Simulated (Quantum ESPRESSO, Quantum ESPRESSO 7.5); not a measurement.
# Thickness dependence of 1T-BiTeI

What does each added layer of 1T-BiTeI bring in screening, and what does it do to the gap?

Calculated with Quantum ESPRESSO 7.5; plane-wave DFT, PBE, GBRV ultrasoft pseudopotentials (geometry by pw.x at PBE-D3(BJ), GBRV ultrasoft).

### 1. Set-up

The cell holds 3 atoms: 1 I, 1 Bi and 1 Te. Cell: a = 4.377 Å, b = 4.377 Å, c = 20.226 Å, α = 90.0°, β = 90.0°, γ = 120.0°. It derives from BiTeI. Vacuum lies along c.

This sheet is a model structure: its symmetry is held, and its stability is not tested here.

### 2. Variable-cell relaxation, 1 layer

Cell and atoms are relaxed with a D3(BJ) correction; only the in-plane cell moves (cell_dofree = 2Dxy), and the cutoff is raised for the stress.

Input file n1.relax.in:

```
&control
  prefix = 'n1.relax'
  outdir = './out'
  pseudo_dir = './pseudo'
  nstep = 50
  forc_conv_thr = 0.0004
  calculation = 'vc-relax'
  etot_conv_thr = 1e-06
/
&system
  ibrav = 0
  nat = 3
  ntyp = 3
  ecutwfc = 50
  ecutrho = 250
  vdw_corr = 'grimme-d3'
  dftd3_version = 4
  occupations = 'smearing'
  smearing = 'fd'
  degauss = 0.004
/
&electrons
  conv_thr = 1e-09
  mixing_beta = 0.4
  electron_maxstep = 120
  mixing_mode = 'plain'
/
&ions
/
&cell
  cell_dofree = '2Dxy'
  press_conv_thr = 0.3
/
ATOMIC_SPECIES
  I   126.9045  i_pbe_v1.uspp.F.UPF
  Bi  208.9804  bi_pbe_v1.uspp.F.UPF
  Te  127.6000  te_pbe_v1.uspp.F.UPF
CELL_PARAMETERS angstrom
  4.37725000000000 0.00000000000000 0.00000000000000
  -2.18862500000000 3.79080969871543 0.00000000000000
  0.00000000000000 0.00000000000000 20.22564813856289
ATOMIC_POSITIONS crystal
  I   0.666666666667 0.333333333333 0.420258472894
  Bi  0.000000000000 0.000000000000 0.503571628694
  Te  0.333333333333 0.666666666667 0.579741527106
K_POINTS automatic
  6 6 1 0 0 0
```

Launch:

```sh
OMP_NUM_THREADS=1 mpirun -n 4 pw.x -nk 2 -in n1.relax.in > n1.relax.out
```

The log of the run:

```text
Program PWSCF v.7.5 starts
[citation notice left out]

     Parallel version (MPI & OpenMP), running on       4 processor cores
     Number of MPI processes:                 4
     Threads/MPI process:                     1

     MPI processes distributed on     1 nodes
[...]
Current dimensions of program PWSCF are:
     Max number of different atomic species (ntypx) = 10
     Max number of k-points (npk) =  40000
     Max angular momentum in pseudopotentials (lmaxx) =  4
     Message from routine setup:
     using ibrav=0 with symmetry is DISCOURAGED, use correct ibrav instead

     K-points division:     npool     =       2
     R & G space division:  proc/nbgrp/npool/nimage =       2
     Subspace diagonalization in iterative solution of the eigenvalue problem:
     a serial algorithm will be used

     Parallelization info
     --------------------
     sticks:   dense  smooth     PW     G-vecs:    dense   smooth      PW
     Min         582     477    132                75519    54129    8278
     Max         583     478    133                75526    54134    8279
     Sum        1165     955    265               151045   108263   16557

     Using Slab Decomposition

     bravais-lattice index     =            0
     lattice parameter (alat)  =       8.2718  a.u.
     unit-cell volume          =    2264.8132 (a.u.)^3
     number of atoms/cell      =            3
     number of atomic types    =            3
     number of electrons       =        28.00
     number of Kohn-Sham states=           18
     kinetic-energy cutoff     =      50.0000  Ry
     charge density cutoff     =     250.0000  Ry
     scf convergence threshold =      1.0E-09
     mixing beta               =       0.4000
     number of iterations used =            8  plain     mixing
     energy convergence thresh.=      1.0E-06
     force convergence thresh. =      4.0E-04
     press convergence thresh. =      3.0E-01
     Exchange-correlation= SLA  PW   PBE  PBE
                           (   1   4   3   4   0   0   0)
     nstep                     =           50

     celldm(1)=   8.271804  celldm(2)=   0.000000  celldm(3)=   0.000000
     celldm(4)=   0.000000  celldm(5)=   0.000000  celldm(6)=   0.000000

     crystal axes: (cart. coord. in units of alat)
               a(1) = (   1.000000   0.000000   0.000000 )
               a(2) = (  -0.500000   0.866025   0.000000 )
               a(3) = (   0.000000   0.000000   4.620629 )

     reciprocal axes: (cart. coord. in units 2 pi/alat)
               b(1) = (  1.000000  0.577350 -0.000000 )
               b(2) = (  0.000000  1.154701  0.000000 )
               b(3) = (  0.000000 -0.000000  0.216421 )

     PseudoPot. # 1 for I  read from file:
     ./pseudo/i_pbe_v1.uspp.F.UPF
     Pseudo is Ultrasoft + core correction, Zval =  7.0
     Generated by new atomic code, or converted to UPF format
     Using radial grid of  893 points,  6 beta functions with:
                l(1) =   0
                l(2) =   0
                l(3) =   1
                l(4) =   1
                l(5) =   2
                l(6) =   2
     Q(r) pseudized with  8 coefficients,  rinner =    1.500   1.500   1.500
                                                       1.500   1.500

     PseudoPot. # 2 for Bi read from file:
     ./pseudo/bi_pbe_v1.uspp.F.UPF
     Pseudo is Ultrasoft + core correction, Zval = 15.0
     Generated by new atomic code, or converted to UPF format
     Using radial grid of  899 points,  6 beta functions with:
                l(1) =   0
                l(2) =   0
                l(3) =   1
                l(4) =   1
                l(5) =   2
                l(6) =   2
     Q(r) pseudized with  6 coefficients,  rinner =    1.000   1.000   1.000
                                                       1.000   1.000

     PseudoPot. # 3 for Te read from file:
     ./pseudo/te_pbe_v1.uspp.F.UPF
     Pseudo is Ultrasoft + core correction, Zval =  6.0
     Generated by new atomic code, or converted to UPF format
     Using radial grid of  891 points,  5 beta functions with:
                l(1) =   0
                l(2) =   0
                l(3) =   1
                l(4) =   1
                l(5) =   2
     Q(r) pseudized with  6 coefficients,  rinner =    1.800   1.800   1.800
                                                       1.800   1.800

     atomic species   valence    mass     pseudopotential
     I                 7.00   126.90450     I ( 1.00)
     Bi               15.00   208.98040     Bi( 1.00)
     Te                6.00   127.60000     Te( 1.00)

      6 Sym. Ops. (no inversion) found

   Cartesian axes

     site n.     atom                  positions (alat units)
         1        I      tau(   1) = (   0.5000000   0.2886751   1.9418585  )
         2        Bi     tau(   2) = (   0.0000000   0.0000000   2.3268177  )
         3        Te     tau(   3) = (  -0.0000000   0.5773503   2.6787705  )

     --------------------------------------------
     DFT-D3 Dispersion Correction (3-body terms):
     --------------------------------------------
       Reference C6 values for interpolation:

         atom   Coordination number   C6
         Te         0.000           851.07
         Te         0.981           850.20
         Te         1.964           837.16
         I          0.000           703.93
         I          0.997           717.00
         Bi         0.000          1235.06
         Bi         0.982          1188.09
         Bi         1.966          1132.10
         Bi         2.950          1067.76

       Values used:

         atom   Coordination number  R0_AB[au]  C6      C8
         I          3.292            3.532    717.00  65856.01
         Bi         6.035            3.890   1067.76 147315.96
         Te         3.117            3.676    837.16  84978.06

         Molecular C6 ( Ry / a.u.^6 ) =      7805.74

     number of k points=     7  Fermi-Dirac smearing, width (Ry)=  0.0040
                       cart. coord. in units 2pi/alat
        k(    1) = (   0.0000000   0.0000000   0.0000000), wk =   0.0555556
        k(    2) = (   0.0000000   0.1924501   0.0000000), wk =   0.3333333
        k(    3) = (   0.0000000   0.3849002   0.0000000), wk =   0.3333333
        k(    4) = (   0.0000000  -0.5773503   0.0000000), wk =   0.1666667
        k(    5) = (   0.1666667   0.2886751   0.0000000), wk =   0.3333333
        k(    6) = (   0.1666667   0.4811252   0.0000000), wk =   0.6666667
        k(    7) = (   0.3333333   0.5773503   0.0000000), wk =   0.1111111

[...]
-0.00000000   0.00006592   0.00000000           -0.00        9.70        0.00
   0.00000000   0.00000000   0.00011505            0.00        0.00       16.92

     Energy error            =      8.1E-03 Ry
     Gradient error          =      4.7E-02 Ry/Bohr
     Cell gradient error     =      9.7E+00 kbar

     number of scf cycles    =   3
     number of bfgs steps    =   2

     enthalpy           old  =    -277.5403737499 Ry
     enthalpy           new  =    -277.5484462431 Ry

     CASE: enthalpy          _new < enthalpy          _old

     new trust radius        =       0.1203072396 bohr
     new conv_thr            =       0.0000000010 Ry

     new unit-cell volume =   2313.38535 a.u.^3 (   342.80834 Ang^3 )
     density =      2.24509 g/cm^3

CELL_PARAMETERS (angstrom)
   4.423939203  -0.000000000   0.000000000
  -2.211969602   3.831243735   0.000000000
   0.000000000   0.000000000  20.225648139

ATOMIC_POSITIONS (crystal)
I                0.6666666667        0.3333333333        0.4131046568
Bi               0.0000000000        0.0000000000        0.5054936881
Te               0.3333333333        0.6666666667        0.5849732838

[...]
NEW-OLD atomic charge density approx. for the potential
     New effective cutoffs (rho, wfc):  249.81   49.99

     Check: negative core charge=   -0.000001

     negative rho (up, down):  4.479E-02 0.000E+00

     total cpu time spent up to now is       53.3 secs

     per-process dynamical memory:    82.6 Mb

[...]
!    total energy              =    -277.55683889 Ry
[...]
Total force =     0.037927     Total SCF correction =     0.000047
[...]
number of bfgs steps    =   3
[...]
new trust radius        =       0.1804608594 bohr
[...]
!    total energy              =    -277.56229379 Ry
[...]
Total force =     0.009183     Total SCF correction =     0.000082
[...]
number of bfgs steps    =   4
[...]
new trust radius        =       0.0414528180 bohr
[...]
!    total energy              =    -277.56257323 Ry
[...]
Total force =     0.003609     Total SCF correction =     0.000015
[...]
number of bfgs steps    =   5
[...]
new trust radius        =       0.0190982042 bohr
[...]
!    total energy              =    -277.56269716 Ry
[...]
Total force =     0.001609     Total SCF correction =     0.000015
[...]
number of bfgs steps    =   6
[...]
new trust radius        =       0.0210080246 bohr
[...]
!    total energy              =    -277.56289048 Ry
[...]
Total force =     0.000914     Total SCF correction =     0.000009
[...]
number of bfgs steps    =   7
[...]
new trust radius        =       0.0315120369 bohr
[...]
!    total energy              =    -277.56323933 Ry
[...]
Total force =     0.002728     Total SCF correction =     0.000002
[...]
number of bfgs steps    =   8
[...]
new trust radius        =       0.0472680554 bohr
[...]
!    total energy              =    -277.56365489 Ry
[...]
Total force =     0.004273     Total SCF correction =     0.000006
[...]
number of bfgs steps    =   9
[...]
new trust radius        =       0.0709020831 bohr
[...]
!    total energy              =    -277.56409547 Ry
[...]
Total force =     0.004869     Total SCF correction =     0.000009
[...]
number of bfgs steps    =  10
[...]
new trust radius        =       0.0723104411 bohr
[...]
!    total energy              =    -277.56432794 Ry
[...]
Total force =     0.003244     Total SCF correction =     0.000010
[...]
number of bfgs steps    =  11
[...]
new trust radius        =       0.0107619087 bohr
[...]
!    total energy              =    -277.56436687 Ry
[...]
Total force =     0.001472     Total SCF correction =     0.000002
[...]
number of bfgs steps    =  12
[...]
new trust radius        =       0.0123874227 bohr
[...]
!    total energy              =    -277.56437807 Ry
[...]
Total force =     0.000244     Total SCF correction =     0.000006
[...]
number of bfgs steps    =  13
[...]
new trust radius        =       0.0013958379 bohr
[...]
Self-consistent Calculation

     iteration #  1     ecut=    50.00 Ry     beta= 0.40
     Davidson diagonalization with overlap
     ethr =  1.00E-06,  avg # of iterations =  2.0

     Threshold (ethr) on eigenvalues was too large:
     Diagonalizing with lowered threshold

     Davidson diagonalization with overlap
     ethr =  2.07E-10,  avg # of iterations =  5.1

     negative rho (up, down):  3.967E-02 0.000E+00

     total cpu time spent up to now is      266.8 secs

     total energy              =    -277.56437816 Ry
     estimated scf accuracy    <       0.00000002 Ry

[...]
iteration #  6     ecut=    50.00 Ry     beta= 0.40
[...]
negative rho (up, down):  3.967E-02 0.000E+00

[...]
End of self-consistent calculation

          k = 0.0000 0.0000 0.0000 ( 13611 PWs)   bands (ev):

   -24.4692 -24.4692 -24.4625 -24.4572 -24.4572 -14.5911 -13.2095 -10.0181
    -3.7317  -2.9423  -2.9423  -2.3975  -2.3043  -2.3043  -0.3065   0.3583
     0.3583   2.9862

          k = 0.0000 0.1941 0.0000 ( 13522 PWs)   bands (ev):

   -24.4709 -24.4656 -24.4605 -24.4590 -24.4574 -14.3939 -13.0945 -10.2100
    -4.2973  -3.6657  -3.3635  -3.0562  -2.3631  -1.9738   0.0829   0.7263
     0.9190   3.3219

          k = 0.0000 0.3882 0.0000 ( 13528 PWs)   bands (ev):

   -24.4754 -24.4632 -24.4609 -24.4553 -24.4547 -13.9006 -12.8134 -10.8030
    -5.3491  -4.3332  -3.9378  -3.0967  -2.6335  -2.5622   0.3741   1.1435
     1.3450   3.1904

          k =-0.0000-0.5822 0.0000 ( 13518 PWs)   bands (ev):

   -24.4780 -24.4648 -24.4607 -24.4521 -24.4520 -13.5699 -12.5870 -11.2973
    -5.7570  -4.4773  -4.1644  -3.3426  -2.7471  -2.6641   0.3760   1.2354
     1.2596   2.9024

          k = 0.1681 0.2911 0.0000 ( 13529 PWs)   bands (ev):

   -24.4722 -24.4635 -24.4613 -24.4587 -24.4547 -14.0437 -12.8909 -10.6149
    -4.8529  -4.6492  -3.7411  -3.1019  -2.8272  -2.0665   0.5280   1.0186
     1.3188   3.6049

          k = 0.1681 0.4852 0.0000 ( 13516 PWs)   bands (ev):

   -24.4744 -24.4631 -24.4624 -24.4557 -24.4520 -13.5955 -12.5534 -11.2860
    -5.5123  -4.8735  -4.3638  -3.2974  -2.9068  -2.4111   0.7966   1.1661
     1.4426   3.5596

[...]
the Fermi energy is    -1.0869 ev

!    total energy              =    -277.56437817 Ry
     estimated scf accuracy    <          3.5E-12 Ry
     smearing contrib. (-TS)   =      -0.00000000 Ry
     internal energy E=F+TS    =    -277.56437817 Ry

     The total energy is F=E-TS. E is the sum of the following terms:
     one-electron contribution =    -677.37998236 Ry
     hartree contribution      =     344.60267569 Ry
     xc contribution           =    -127.41456164 Ry
     ewald contribution        =     182.68748112 Ry
     DFT-D3 Dispersion         =      -0.05999097 Ry

     convergence has been achieved in   6 iterations

     negative rho (up, down):  3.967E-02 0.000E+00

     Forc
```

Wall time 5.1 min (4 MPI ranks of Arm Neoverse V1, shared host); peak memory 0.86 GiB; 20 min of CPU time.

Step by step:

```tsv
step	energy less that of the first step (eV)	largest force (eV/Å)	volume (Å³)
1	0.0000	1.8747	335.61
2	-0.1262	1.5455	337.70
3	-0.2360	1.2112	339.84
4	-0.3502	0.7604	342.81
5	-0.4244	0.1789	346.74
6	-0.4282	0.0662	347.14
7	-0.4299	0.0327	346.78
8	-0.4325	0.0183	345.80
9	-0.4373	0.0573	343.54
10	-0.4429	0.0894	340.18
11	-0.4489	0.1016	335.16
12	-0.4521	0.0679	330.09
13	-0.4526	0.0309	329.59
14	-0.4528	0.0050	329.90
15	-0.4528	0.0033	329.99
16	-0.4528	0.0038	329.99
```

```tsv
cell as run	before	after	change
a (Å)	4.377	4.340	-0.8 %
b (Å)	4.377	4.340	-0.8 %
```

The atoms that moved most (Å, along periodic axes as changes of fractional coordinates times the final cell, across vacuum about the mean position):

```tsv
atom	dx	dy	dz	length
I1	0.000	0.000	-0.331	0.331
Te3	0.000	0.000	0.261	0.261
Bi2	0.000	0.000	0.070	0.070
```

The relaxed structure:

```
I Bi Te
1.0
     4.34046    0.00000    0.00000
    -2.17023    3.75895    0.00000
     0.00000    0.00000   20.22565
I Bi Te
1 1 1
Cartesian
  2.1702 1.2530 8.1691
  0.0000 0.0000 10.2550
  0.0000 2.5060 11.9866
```

 The last row is no step: it is a fresh SCF in the final cell with a new plane-wave basis, +0 meV from the row before.

Numbers from this step:

```
free energy  : -3776.4557 eV
Fermi energy : -1.087 eV
```

(Continued in part 2 of 7.)

[Logs are printed without paths, hosts, clocks, repeated set-up lines and the standing remarks that a program may print on its own settings, such as how far it seeks lower states.]

[Hosts, paths, dates, database ids (printed as entryN), source tags and the programs' standing remarks are cut or masked in the printed files.]

[Maps of the electrostatic potential energy from the unnamed code leave out the sawtooth potential of an applied field or a dipole correction, so their vacuum need not be flat; planar profiles and work functions include it.]
